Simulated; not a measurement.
**W(110) / 4.5 Å vacuum / W(110): how long must the leads be?**

How does the current of W(110) / 4.5 Å vacuum / W(110) move with the leads' length?

Program: an electronic-structure code. Level of theory: plane-wave DFT, PBE, PAW files; density and current solved under bias between two reservoirs (Landauer), atoms on ideal sites. Results are calculated unless marked as measured.

## (1) Set-up

The cell holds 16 atoms: 16 W. Cell: a = 2.741 Å, b = 2.741 Å, c = 49.830 Å, α = 90.0°, β = 90.0°, γ = 109.5°. It derives from W. Regions: left lead, 8 atoms (8 W); right lead, 8 atoms (8 W). Vacuum lies along c.

## (2) Leads of 15.7 Å

The density is solved on a 7×7 mesh with one point along the slab's normal, since vacuum closes the cell; the transmission takes a finer 16×16 mesh, because tunnelling weighs small parts of the zone. The current is taken at 300 K, and the energy step of 0.036 eV resolves that Fermi function; the density is filled with the wider smearing of 0.1 eV, which the coarser mesh needs. The outer part of each lead acts as a reservoir. Here each lead spans 15.7 Å between its outer planes; longer leads screen the junction better and cost more bands and plane waves.

input.yaml

```yaml
crystal:
  lattice:
    - [1.5824, -2.2378515411, 0.0]
    - [1.5824, 2.2378515411, 0.0]
    - [0.0, 0.0, 49.8299215754]
  atoms:
    - { symbol: W, position: [0.0, 0.0, 0.140477845] }
    - { symbol: W, position: [0.5, 0.5, 0.1853876396] }
    - { symbol: W, position: [0.0, 0.0, 0.2302974341] }
    - { symbol: W, position: [0.5, 0.5, 0.2752072287] }
    - { symbol: W, position: [0.0, 0.0, 0.3201170233] }
    - { symbol: W, position: [0.5, 0.5, 0.3650268178] }
    - { symbol: W, position: [0.0, 0.0, 0.4099366124] }
    - { symbol: W, position: [0.5, 0.5, 0.454846407] }
    - { symbol: W, position: [0.5, 0.5, 0.545153593] }
    - { symbol: W, position: [0.0, 0.0, 0.5900633876] }
    - { symbol: W, position: [0.5, 0.5, 0.6349731822] }
    - { symbol: W, position: [0.0, 0.0, 0.6798829767] }
    - { symbol: W, position: [0.5, 0.5, 0.7247927713] }
    - { symbol: W, position: [0.0, 0.0, 0.7697025659] }
    - { symbol: W, position: [0.5, 0.5, 0.8146123604] }
    - { symbol: W, position: [0.0, 0.0, 0.859522155] }
kpoints:
  mp_grid: { grid: [7, 7, 1] }
hamiltonian:
  xc: pbe
scf:
  occupations: { method: fermi_dirac, width: 0.1 }
  max_iter: 80
output:
  current_voltage:
    leads: [[3, 5], [11, 13]]
    bias: [0.5]
    kmesh: [16, 16]
    de: 0.036
    electrode_ends: [7, 8]
  write_potential: true
  write_density: true
  volumetric_format: npy
```

On the command line:

```sh
dft run input.yaml --threads 4 --pin off --max-ram 15360MiB --backend cpu --events-out ev --progress --plain --runs-dir out
```

Numbers of over 12 decimals in the logs are rounded to 6 here.

What it wrote:

```text
Engine: dft, aarch64-unknown-linux-gnu
Pseudopotentials: kind: paw
Pseudopotential: W, paw, valence charge 14, recommended cutoff 420 eV (normal), W.paw
Functional definition: PBE
  parameter kappa = 0.804
  parameter beta = 0.066725
  exchange = pbe_x(kappa = kappa, mu = beta*pi^2/3)
  correlation = pbe_c(beta = beta)
Crystal: 16 atoms, lattice volume = 352.913 Å³
Basis set: ecut = 420 eV, 6997 PW (Γ)
Bands: 135, of which v1, the nominal top of the filled ones, is band 112 counted from 1 (111 counted from 0)
Symmetry: 8 space group operations
Space group: Cmmm (ITA 65), of the structure as read, at distance tolerance 7.1e-5 Å
k-points: 16 of 49
Non-local potential: W, projectors of the file, l = 0: 3, l = 1: 2, l = 2: 2, l = 3: 1
PAW form: soft (Blöchl's): semilocal exchange-correlation on the pseudo side does not see the compensation charge
PAW one-centre angular grid: W, 590 points (default); XC on 64 Gauss nodes
Initial density: superposition of atomic densities (neutral atoms: chi_scale 0, normalization atom), corrected by the library's trained network
Initial wavefunctions: pseudopotential atomic-orbital guess
Functional: x = pbe(κ = 0.804, μ = 0.219515), c = pbe(β = 0.066725)
SCF iter   1: F=—  HF=-166151.530675 eV  |F-HF|=—  |Δ(HF+E_count)|=         —  Δρ=8.38e-3  dr2=1.08e1  ethr=1.77e-3  ⟨swp⟩=8.0  Hψ=9283  notcnv=0
preconditioner: auto → LDOS  [metal: Δε(μ)=0.009 eV  Ē_g=4.941 eV  σ=0.100 eV  W_gap=0.02  n_scr=84 (ndim 8)  ℏωp=19.4 eV  f_vac=0.224  D(μ)=10.10/eV (n_scr^D=36)  β→1.0]
SCF iter   2: F=—  HF=-166151.393682 eV  |F-HF|=—  |Δ(HF+E_count)|=   1.37e-1  Δρ=2.68e-3  dr2=1.64e-1  ethr=1.77e-3  ⟨swp⟩=2.4  Hψ=2689  notcnv=0  defer=4
SCF iter   3: F=—  HF=-166151.381191 eV  |F-HF|=—  |Δ(HF+E_count)|=   1.25e-2  Δρ=6.44e-4  dr2=6.91e-3  ethr=7.33e-5  ⟨swp⟩=2.1  Hψ=3075  notcnv=0  defer=11
SCF iter   4: F=—  HF=-166151.380574 eV  |F-HF|=—  |Δ(HF+E_count)|=   6.17e-4  Δρ=2.04e-4  dr2=4.55e-4  ethr=3.08e-6  ⟨swp⟩=2.8  Hψ=3194  notcnv=0  defer=11
SCF iter   5: F=—  HF=-166151.380499 eV  |F-HF|=—  |Δ(HF+E_count)|=   7.51e-5  Δρ=6.16e-5  dr2=1.62e-5  ethr=2.03e-7  ⟨swp⟩=3.0  Hψ=3753  notcnv=0  defer=11
SCF iter   6: F=—  HF=-166151.380728 eV  |F-HF|=—  |Δ(HF+E_count)|=   2.29e-4  Δρ=1.80e-5  dr2=1.55e-6  ethr=7.22e-9  ⟨swp⟩=2.7  Hψ=3108  notcnv=0  defer=3
SCF iter   7: F=—  HF=-166151.380728 eV  |F-HF|=—  |Δ(HF+E_count)|=   6.59e-7  Δρ=5.70e-6  dr2=2.10e-7  ethr=6.92e-10  ⟨swp⟩=3.4  Hψ=4111  notcnv=0  defer=3
SCF iter   8: F=-166151.380728 eV  HF=-166151.380728 eV  |F-HF|=3.47e-8  |Δ(HF+E_count)|=   7.13e-8  Δρ=2.06e-6  dr2=4.85e-8  ethr=4.46e-11  ⟨swp⟩=13.2  Hψ=6492  notcnv=0
SCF 1 converged in 8 iterations: F = -166151.380728 eV  dr2 = 4.85e-8
  greatest PAW one-centre occupation: 1.000 electrons in one spin orbital (limit 2), on the W atom at site 15 (counted from 0), in its partial waves of l = 0
bias +0 V, iteration  1: dr2 4.97e-2 eV, mean Fermi level 14.9780 eV
bias +0 V, iteration  2: dr2 2.07e-3 eV, mean Fermi level 14.9823 eV
bias +0 V, iteration  3: dr2 5.72e-4 eV, mean Fermi level 14.9822 eV
bias +0 V, iteration  4: dr2 1.48e-5 eV, mean Fermi level 14.9823 eV
bias +0 V, iteration  5: dr2 1.79e-6 eV, mean Fermi level 14.9825 eV
bias +0 V, iteration  6: dr2 1.03e-7 eV, mean Fermi level 14.9826 eV
bias +0 V, iteration  7: dr2 4.28e-9 eV, mean Fermi level 14.9826 eV
bias +0.5 V, iteration  1: dr2 9.14e1 eV, mean Fermi level 14.9726 eV
bias +0.5 V, iteration  2: dr2 1.43e1 eV, mean Fermi level 14.9815 eV
bias +0.5 V, iteration  3: dr2 5.49e-1 eV, mean Fermi level 14.9828 eV
bias +0.5 V, iteration  4: dr2 1.14e-2 eV, mean Fermi level 14.9825 eV
bias +0.5 V, iteration  5: dr2 9.50e-4 eV, mean Fermi level 14.9823 eV
bias +0.5 V, iteration  6: dr2 1.50e-4 eV, mean Fermi level 14.9826 eV
bias +0.5 V, iteration  7: dr2 1.14e-5 eV, mean Fermi level 14.9826 eV
bias +0.5 V, iteration  8: dr2 1.36e-6 eV, mean Fermi level 14.9826 eV
bias +0.5 V, iteration  9: dr2 3.01e-7 eV, mean Fermi level 14.9827 eV
bias +0.5 V, iteration 10: dr2 8.42e-9 eV, mean Fermi level 14.9827 eV
transmission: 247 of 2409 steps passed
transmission: 482 of 2409 steps passed
[...]
transmission: 2409 of 2409 steps passed
WARN: The output density's exchange-correlation potential varies sharply where the density is thin. Do not read a vacuum level from v_tot or v_xc, or from such a field of the output density. On a cell that repeats whose density bears no net charge and no dipole along the vacuum's axis use v_es (v_loc + v_h of the components); under efield.dipole_correction with no amplitude use v_es + v_field, which holds any externa [...]
SCF converged after 8 iterations
Free energy (F): -166151.380728 eV
Harris-Foulkes:  -166151.380728 eV  (|F-HF|=3.47e-8)
Internal energy: -166151.028712 eV  (E = F + TS)
E sigma→0 (E₀):  -166151.204720 eV
Entropy (-TS):   -0.352016 eV (-22.001 meV/atom)
Fermi energy:    14.972499 eV
--- Per-component energies (eV) ---
  E_band       = -3001.736988
  E_kinetic    = 7187.384567
  E_local      = -262652.209322  (includes V_loc(G=0)·N_el)
  E_nonlocal   = 11.686672
  E_hartree    = 129130.468882
  E_xc         = -4263.349948
  E_vxc        = -3810.471727  (∫ρ·V_xc dr)
  E_paw        = -136999.610762  (= ΣΔE_a)
  E_vpaw       = -1999.080965  (= ΣTr[D̂ρ^β])
  E_aug_tail   = -0.000933  (compensation charges beyond the density's cutoff)
  E_ewald      = 101434.602131
  E_smearing   = -0.352016  (= −TS)
  E_closure    = 0.000000  (closes the sum)
  Σ components = -166151.380728   (vs F -166151.380728, Δ=0.00e0)
--- Band table (eV; the first three rows and the last of 16) ---
  k-point 0: bands = [... 108 lower, 13.8598, 13.8600, 14.1400, 14.3333, 14.3341, 14.5735, 14.9190, 15.1154, ... 19 higher]
  k-point 1: bands = [... 108 lower, 13.9985, 14.1687, 14.2338, 14.2443, 14.2786, 14.5593, 14.5625, 14.8432, ... 19 higher]
  k-point 2: bands = [... 108 lower, 13.3820, 13.6514, 13.6514, 13.8796, 15.6791, 16.1111, 16.1113, 16.2578, ... 19 higher]
  k-point 15: bands = [... 108 lower, 15.4728, 15.6405, 15.6813, 15.8306, 16.1409, 16.2328, 16.3362, 16.3609, ... 19 higher]
--- Current–voltage curve ---
  leads      : [3, 5] from 7.00 to 22.66 and [11, 13] from 27.16 to 42.83 Å, reservoirs outside 16.66 and 33.16
  electrodes : end at 22.66 and 27.16 Å
  density    : 286 bands, filled at a thermal energy of 1.000e-1 eV; current at 300 K
  bias (V)   current (A)   every other point   every other energy   edges, levels   drop (V)   electrons moved   misfit (meV)   iterations
        +0      0.0000e0            0.0000e0             0.0000e0        0.0000e0     +0.000            0.00e0         3005.8   7
      +0.5     3.7527e-6           3.5248e-6            3.7596e-6       1.1826e-8     +0.421           3.41e-3         3060.3   10
  At 0 V the conductance is 1.0346e-5 S, 1.4608e14 S/m².
```

Elapsed: 5.4 min, on 4 threads of Arm Neoverse V2, shared host; peak memory 3.5 GiB; 18 min of CPU time.

The run finished; it serves as a test, and its numbers are not taken as the result.

## (3) Leads of 22.4 Å

Here each lead spans 22.4 Å between its outer planes; longer leads screen the junction better and cost more bands and plane waves.

System of this step: W(110) / 4.5 Å vacuum / W(110). The cell holds 22 atoms: 22 W. Cell: a = 2.741 Å, b = 2.741 Å, c = 63.257 Å, α = 90.0°, β = 90.0°, γ = 109.5°. It derives from W. Regions: left lead, 11 atoms (11 W); right lead, 11 atoms (11 W). Vacuum lies along c.

input.yaml

```yaml
crystal:
  lattice:
    - [1.5824, -2.2378515411, 0.0]
    - [1.5824, 2.2378515411, 0.0]
    - [0.0, 0.0, 63.257030822]
  atoms:
    - { symbol: W, position: [0.0, 0.0, 0.1106596359] }
    - { symbol: W, position: [0.5, 0.5, 0.1460367555] }
    - { symbol: W, position: [0.0, 0.0, 0.181413875] }
    - { symbol: W, position: [0.5, 0.5, 0.2167909945] }
    - { symbol: W, position: [0.0, 0.0, 0.2521681141] }
    - { symbol: W, position: [0.5, 0.5, 0.2875452336] }
    - { symbol: W, position: [0.0, 0.0, 0.3229223532] }
    - { symbol: W, position: [0.5, 0.5, 0.3582994727] }
    - { symbol: W, position: [0.0, 0.0, 0.3936765922] }
    - { symbol: W, position: [0.5, 0.5, 0.4290537118] }
    - { symbol: W, position: [0.0, 0.0, 0.4644308313] }
    - { symbol: W, position: [0.0, 0.0, 0.5355691687] }
    - { symbol: W, position: [0.5, 0.5, 0.5709462882] }
    - { symbol: W, position: [0.0, 0.0, 0.6063234078] }
    - { symbol: W, position: [0.5, 0.5, 0.6417005273] }
    - { symbol: W, position: [0.0, 0.0, 0.6770776468] }
    - { symbol: W, position: [0.5, 0.5, 0.7124547664] }
    - { symbol: W, position: [0.0, 0.0, 0.7478318859] }
    - { symbol: W, position: [0.5, 0.5, 0.7832090055] }
    - { symbol: W, position: [0.0, 0.0, 0.818586125] }
    - { symbol: W, position: [0.5, 0.5, 0.8539632445] }
    - { symbol: W, position: [0.0, 0.0, 0.8893403641] }
kpoints:
  mp_grid: { grid: [7, 7, 1] }
hamiltonian:
  xc: pbe
scf:
  occupations: { method: fermi_dirac, width: 0.1 }
  max_iter: 80
output:
  current_voltage:
    leads: [[4, 6], [15, 17]]
    bias: [0.5]
    kmesh: [16, 16]
    de: 0.036
    electrode_ends: [10, 11]
  write_potential: true
  write_density: true
  volumetric_format: npy
```

What it wrote:

```text
[...]
Crystal: 22 atoms, lattice volume = 448.009 Å³
Basis set: ecut = 420 eV, 8885 PW (Γ)
Bands: 185, of which v1, the nominal top of the filled ones, is band 154 counted from 1 (153 counted from 0)
Symmetry: 8 space group operations
[...]
k-points: 16 of 49
[...]
SCF iter   1: F=—  HF=-228460.407619 eV  |F-HF|=—  |Δ(HF+E_count)|=         —  Δρ=8.66e-3  dr2=2.79e1  ethr=1.77e-3  ⟨swp⟩=7.6  Hψ=12551  notcnv=0
[...]
SCF iter   8: F=-228460.177051 eV  HF=-228460.177051 eV  |F-HF|=1.73e-8  |Δ(HF+E_count)|=   7.27e-8  Δρ=1.45e-6  dr2=2.64e-8  ethr=3.25e-11  ⟨swp⟩=11.8  Hψ=8788  notcnv=0
SCF 1 converged in 8 iterations: F = -228460.177051 eV  dr2 = 2.64e-8
[...]
bias +0 V, iteration  1: dr2 9.79e-3 eV, mean Fermi level 16.6090 eV
bias +0 V, iteration  2: dr2 5.66e-4 eV, mean Fermi level 16.6112 eV
bias +0 V, iteration  3: dr2 1.11e-4 eV, mean Fermi level 16.6112 eV
bias +0 V, iteration  4: dr2 1.96e-6 eV, mean Fermi level 16.6114 eV
bias +0 V, iteration  5: dr2 2.10e-7 eV, mean Fermi level 16.6115 eV
bias +0 V, iteration  6: dr2 2.22e-8 eV, mean Fermi level 16.6116 eV
bias +0.5 V, iteration  1: dr2 2.09e2 eV, mean Fermi level 16.5989 eV
bias +0.5 V, iteration  2: dr2 2.32e1 eV, mean Fermi level 16.6122 eV
bias +0.5 V, iteration  3: dr2 2.17e0 eV, mean Fermi level 16.6127 eV
bias +0.5 V, iteration  4: dr2 1.68e-2 eV, mean Fermi level 16.6127 eV
bias +0.5 V, iteration  5: dr2 8.43e-4 eV, mean Fermi level 16.6130 eV
bias +0.5 V, iteration  6: dr2 3.27e-5 eV, mean Fermi level 16.6131 eV
bias +0.5 V, iteration  7: dr2 2.61e-6 eV, mean Fermi level 16.6132 eV
bias +0.5 V, iteration  8: dr2 5.27e-7 eV, mean Fermi level 16.6132 eV
bias +0.5 V, iteration  9: dr2 8.62e-8 eV, mean Fermi level 16.6132 eV
transmission: 296 of 2920 steps passed
transmission: 584 of 2920 steps passed
[...]
transmission: 2920 of 2920 steps passed
[...]
SCF converged after 8 iterations
Free energy (F): -228460.177051 eV
[...]
Internal energy: -228459.702797 eV  (E = F + TS)
E sigma→0 (E₀):  -228459.939924 eV
Entropy (-TS):   -0.474254 eV (-21.557 meV/atom)
Fermi energy:    16.608172 eV
[...]
--- Band table (eV; the first three rows and the last of 16) ---
  k-point 0: bands = [... 150 lower, 15.6058, 15.6784, 15.6787, 15.9077, 16.1179, 16.1187, 16.2151, 16.5868, ... 27 higher]
  k-point 1: bands = [... 150 lower, 15.7311, 15.8301, 15.8793, 15.8899, 15.9022, 16.1417, 16.1525, 16.3080, ... 27 higher]
  k-point 2: bands = [... 150 lower, 15.0129, 15.2824, 15.2824, 15.5108, 17.3079, 17.7391, 17.7391, 17.8402, ... 27 higher]
  k-point 15: bands = [... 150 lower, 17.2410, 17.3838, 17.4536, 17.4895, 17.5483, 17.6589, 17.9425, 18.0028, ... 27 higher]
--- Current–voltage curve ---
[...]
electrodes : end at 29.38 and 33.88 Å
  density    : 342 bands, filled at a thermal energy of 1.000e-1 eV; current at 300 K
[...]
At 0 V the conductance is 9.9264e-6 S, 1.4016e14 S/m².
```

It took 8 min on 4 threads; peak memory 5.1 GiB.

Numbers from this step:

- free energy: -228460.1771 eV
- energy at zero smearing: -228459.9399 eV
- Fermi energy: 16.61 eV
- conductance at 0 V: 1.40e14 S/m²
- conductance at 0 V per cell: 0.1281 G₀
- current at 0.5 V: 3.66e-6 A
- voltage drop at 0.5 V: 0.4360 V
- cell area: 7.082 Å²
- I/V at the lowest positive bias, per cell: 0.09450 G₀

Cell area 7.082 Å². Table of current through one cell, I by bias:

| bias (V) | current through one cell, I (μA) |
| --- | --- |
| 0.000 | 0 |
| 0.500 | 3.66 |

Curves for up to five of the biases; the window between the two Fermi levels is ±V/2. Table of transmission per spin, zone mean by energy, zero at the mean Fermi level; read off at these points:

| energy (eV) | 0 V | 0.5 V |
| --- | --- | --- |
| -0.540 | - | 0.0578 |
| -0.504 | - | 0.0553 |
| -0.432 | - | 0.0638 |
| -0.396 | - | 0.0735 |
| -0.324 | - | 0.0787 |
| -0.288 | 0.0791 | 0.0723 |
| -0.216 | 0.0848 | 0.0711 |
| -0.180 | 0.0993 | 0.0733 |
| -0.144 | 0.0964 | 0.0725 |
| -0.072 | 0.100 | 0.0764 |
| -0.036 | 0.110 | 0.0820 |
| 0.000 | 0.127 | 0.0859 |
| 0.036 | 0.142 | 0.0934 |
| 0.072 | 0.152 | 0.0952 |
| 0.144 | 0.186 | 0.102 |
| 0.180 | 0.206 | 0.112 |
| 0.216 | 0.224 | 0.140 |
| 0.288 | 0.245 | 0.186 |
| 0.324 | - | 0.216 |
| 0.396 | - | 0.236 |
| 0.432 | - | 0.255 |
| 0.504 | - | 0.284 |
| 0.540 | - | 0.290 |

The open channels of the leads at 0 V, zone mean by energy, zero at the Fermi level:

| energy (eV) | channels left | channels right |
| --- | --- | --- |
| -0.288 | 0.672 | 0.672 |
| -0.252 | 0.672 | 0.672 |
| -0.216 | 0.672 | 0.672 |
| -0.180 | 0.688 | 0.688 |
| -0.144 | 0.703 | 0.703 |
| -0.108 | 0.719 | 0.719 |
| -0.072 | 0.727 | 0.727 |
| -0.036 | 0.820 | 0.820 |
| 0.000 | 0.859 | 0.859 |
| 0.036 | 0.891 | 0.891 |
| 0.072 | 0.891 | 0.891 |
| 0.108 | 0.961 | 0.961 |
| 0.144 | 0.992 | 0.992 |
| 0.180 | 1.02 | 1.02 |
| 0.216 | 1.07 | 1.07 |
| 0.252 | 1.10 | 1.10 |
| 0.288 | 1.13 | 1.13 |

The Hartree potential energy less that at 0 V, planar mean, 0.5 V by z:

| z (Å) | Hartree potential energy less that at 0 V, planar mean, 0.5 V (eV) |
| --- | --- |
| 0.0 | 0.00354 |
| 2.5 | 0.128 |
| 5.0 | 0.239 |
| 7.5 | 0.251 |
| 10.0 | 0.252 |
| 12.5 | 0.248 |
| 15.0 | 0.240 |
| 17.5 | 0.232 |
| 20.0 | 0.226 |
| 22.5 | 0.218 |
| 25.0 | 0.211 |
| 27.5 | 0.168 |
| 30.0 | 0.160 |
| 32.5 | -0.116 |
| 35.0 | -0.177 |
| 37.5 | -0.193 |
| 40.0 | -0.211 |
| 42.5 | -0.220 |
| 45.0 | -0.228 |
| 47.5 | -0.237 |
| 50.0 | -0.245 |
| 52.5 | -0.247 |
| 55.0 | -0.248 |
| 57.5 | -0.248 |
| 60.0 | -0.158 |
| 62.5 | -0.0341 |

The biased cycles converged, and the potential of a lead differs from one period to the next by at most 73 meV, more than the few hundredths of an eV wanted.

(Continued in part 2 of 2.)

[Logs are printed without paths, hosts, clocks, repeated set-up lines and the standing remarks that a program may print on its own settings, such as how far it seeks lower states.]

[Hosts, paths, dates, database ids (printed as entryN), source tags and the programs' standing remarks are cut or masked in the printed files.]
